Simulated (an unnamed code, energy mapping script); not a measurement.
**From total energies to J, by hand: CrTe in the zinc-blende structure**

Given the energies of a few magnetic orders of CrTe in the zinc-blende structure, solve for the couplings by hand and predict the energy of an order left out.

Method: PBE with U = 3.5 eV on Cr d; plane waves, collinear spin, no spin–orbit coupling, in the unnamed code.

In doubt: warnings of the run leave room for a lower electronic state (step 2), so energies may not be the lowest and differences between runs may mislead.

## (1) The starting structure

It takes space group F-43m (No. 216, cubic). Conventional cell: a = 6.374 Å, b = 6.374 Å, c = 6.374 Å, α = 90.00°, β = 90.00°, γ = 90.00°. Cr has 4 Te at 2.76 Å nearest. Te has 4 Cr at 2.76 Å nearest. zincblende prototype, lattice guessed from radii. Farther neighbours and most contacts between anions are not listed.

This cell was built for the study (zincblende prototype, lattice guessed from radii), not taken from an experiment; the compound need not form in this structure.

The cell was relaxed beforehand in the unnamed code under PBE with U = 3.5 eV on Cr d, from parallel moments.

## (2) Two of the runs

The parallel order and one order with opposed moments, in one cell and on one mesh:

File input.yaml:

```yaml
crystal:
  lattice:
    - [0.0, -3.1871918244, -3.1871918244]
    - [-3.1871918244, 0.0, -3.1871918244]
    - [3.1871918244, 3.1871918244, -6.3743836488]
  atoms:
    - { symbol: Cr, position: [0.5, 0.5, 0.5], spin: 3.0 }
    - { symbol: Cr, position: [0.0, 0.0, 0.0], spin: 3.0 }
    - { symbol: Te, position: [0.125, 0.125, 0.625] }
    - { symbol: Te, position: [0.625, 0.625, 0.125] }
magnetization:
  spin_polarized: true
kpoints:
  mp_grid: { grid: [7, 7, 7] }
hamiltonian:
  xc: pbe
  hubbard: { sites: [{ species: Cr, l: d, u_eff: 3.5 }] }
scf:
  occupations: { method: fermi_dirac, width: 0.05 }
output:
  eigenvalues: true
  write_density: true
  write_potential: true
  elf: true
  volumetric_format: npy
```

Command:

```bash
$ dft run input.yaml --threads 1 --pin off --max-ram 3072MiB --backend cpu --events-out ev --progress --plain --runs-dir out
```

Numbers of over 12 decimals in the logs are rounded to 6 here.

Output:

```text
Cr: projections on atomic orbitals take those of the free atom [Ne] 3s2 3p6 3d5 4s1, of charge +0.00 (hamiltonian.pseudopotentials.projection_atoms); the dataset's partial waves leave at most 7.0e-7 of an orbital's norm unspanned inside its sphere
[...]
k-point 0 ↑: bands = [... 26 lower, 4.2325, 4.2325, 4.3834, 4.3834, 4.8261, 7.0567, 7.0567, 8.1934, ... 6 higher]
  k-point 1 ↑: bands = [... 26 lower, 4.2306, 4.2306, 4.3638, 4.3638, 4.9326, 7.1111, 7.1111, 7.6823, ... 6 higher]
  k-point 2 ↑: bands = [... 26 lower, 4.2290, 4.2290, 4.3170, 4.3170, 5.2418, 7.0029, 7.2617, 7.2617, ... 6 higher]
  k-point 43 ↓: bands = [... 26 lower, 9.7199, 9.8347, 10.4208, 10.4473, 10.8624, 10.8895, 11.3725, 11.3802, ... 6 higher]
Occupation matrices written to <dir>
[key lines of the parts left out:]
SCF converged after 17 iterations
Magnetization: 8.0000 μB (34.0000 up, 26.0000 down)
Free energy (F): -20712.439922 eV
Fermi energy:    6.454824 eV
```

Wall time 1.7 min (1 thread of Arm Neoverse V2, shared host); peak memory 0.64 GiB.

Changes to input.yaml since step 2:

```diff
@@ -7,3 +7,3 @@
     - { symbol: Cr, position: [0.5, 0.5, 0.5], spin: 3.0 }
-    - { symbol: Cr, position: [0.0, 0.0, 0.0], spin: 3.0 }
+    - { symbol: Cr, position: [0.0, 0.0, 0.0], spin: -3.0 }
     - { symbol: Te, position: [0.125, 0.125, 0.625] }
```

Output:

```text
[...]
Crystal: 4 atoms, lattice volume = 129.504 Å³
Basis set: ecut = 420 eV, 2503 PW (Γ)
Bands: 40, of which v1, the nominal top of the filled ones, is band 30 counted from 1 (29 counted from 0)
Symmetry: 6 space group operations
[...]
k-points: 44 of 343 (time reversal used)
[...]
Starting moments: Σ|m| = 6 μB on 2 of 4 sites
[...]
k-point 0 ↑: bands = [... 26 lower, 5.3969, 5.3969, 6.8711, 7.5389, 7.5389, 8.8384, 10.1415, 10.8355, ... 6 higher]
  k-point 1 ↑: bands = [... 26 lower, 5.3936, 5.3936, 6.7022, 7.5324, 7.5324, 9.0324, 10.1891, 10.8523, ... 6 higher]
  k-point 2 ↑: bands = [... 26 lower, 5.3860, 5.3860, 6.3805, 7.5180, 7.5180, 9.3997, 10.3390, 10.8895, ... 6 higher]
  k-point 43 ↓: bands = [... 26 lower, 4.3921, 4.9305, 5.4716, 5.7977, 5.8599, 9.8328, 10.1994, 10.6250, ... 6 higher]
Occupation matrices written to <dir>
[key lines of the parts left out:]
SCF converged after 18 iterations
Magnetization: 0.0000 μB (30.0000 up, 30.0000 down)
Free energy (F): -20712.000980 eV
Fermi energy:    6.352539 eV
```

It took 57 s on 1 thread; peak memory 0.61 GiB.

At zero occupation width the energies are -20712.43074 and -20711.98443 eV for 2 Cr atoms, so ΔE = 1000 × (-20711.98443 − (-20712.43074)) / 2 = 223.16 meV a magnetic atom.

## (3) The orders used, and who is opposed

Each order is measured in this way from the parallel run of its own cell. n counts, for a mean magnetic atom, the neighbours of each shell whose moment is opposed.

| order | ΔE (meV) | n at 4.51 Å (of 12) | n at 6.37 Å (of 6) |
| --- | --- | --- | --- |
| compensated +− in cell A | 223.16 | 6 | 6 |
| compensated +− in cell B | 302.01 | 8 | 0 |
| uncompensated ++− in cell C | ? | 4 | 4 |

Wanted: the couplings, and ΔE of the order “uncompensated ++− in cell C”.

## (4) The equations

With E = −Σ J e·e over ordered pairs of unit vectors, an atom's energy is −Σ J (z − 2n), since each opposed neighbour turns +1 into −1. Against the parallel order, ΔE = 2 Σ n J:

- 12 J₁ + 12 J₂ = 223.16
- 16 J₁ = 302.01

Cramer's rule: the determinant of the left side is D = -192; with the column of each J replaced by the energies it is D₁ = -3624 and D₂ = 53.56. So J₁ = 18.9 meV and J₂ = -0.279 meV.

## (5) The order left out

ΔE = 8 × (18.9) + 8 × (-0.279) = 148.77 meV.

## (6) Mean-field temperature

In the lowest order (parallel) a spin feels the field h = 2 J₀ m with J₀ = Σ J (z − 2n) = (18.9) × (12) + (-0.279) × (6) = 224.8 meV. For classical unit spins m ≈ h/3k_BT near the transition, so k_BT = 2 J₀/3 and T = 2 × 224.8 / (3 × 0.08617) = 1739 K.

## (7) Outcome

```json
{
 "J₁, Cr–Cr at 4.51 Å": "18.9 meV",
 "J₂, Cr–Cr at 6.37 Å": "-0.279 meV",
 "ΔE predicted for the withheld order": "149 meV",
 "ΔE of the withheld run": "140 meV",
 "mean-field temperature by hand": "1739 K"
}
```

In words: The hand solution predicts 148.77 meV and the withheld run gave 139.92 meV, a miss of 8.86 meV on a scale of 302 meV, so these shells carry the energies well. A least-squares fit to all 3 orders gives 18.9 and -0.620 meV. The least-squares couplings give 1724 K in mean field. Every order is gapless on its mesh at this level, so a short model of fixed moments is a rougher picture than for an insulator. This set was picked because its moments stay put and its equations are well conditioned; many sets are less well behaved. Shells left out of the hand model add to these values wherever the orders used reverse them, so each J is partly a sum. A fit with one more shell, at 7.81 Å, gives 21, -0.28 and -1.1 meV and 1739 K in mean field. The cell was built from a prototype and relaxed; a distortion that needs a larger cell, or another structure that the compound may prefer, is not captured.

6 further runs of the session are left out of this account and of its counts and ranges: runs hit by known faults of a program or its files, repeats, responses too ill-conditioned to give a U, cells squeezed past sense, harmless faults, or fits whose shells could not be counted again from the structure.

[Logs and program files are shortened in this print: banners, set-up blocks, solver, clock and traceback lines can be left out without a mark of their own.]

[Logs are printed without paths, hosts, clocks, repeated set-up lines and the standing remarks that a program may print on its own settings, such as how far it seeks lower states.]

[Hosts, paths, dates, database ids (printed as entryN), source tags and the programs' standing remarks are cut or masked in the printed files.]

[Where a cell is said to come from a database of computed structures, the database is the Materials Project.]
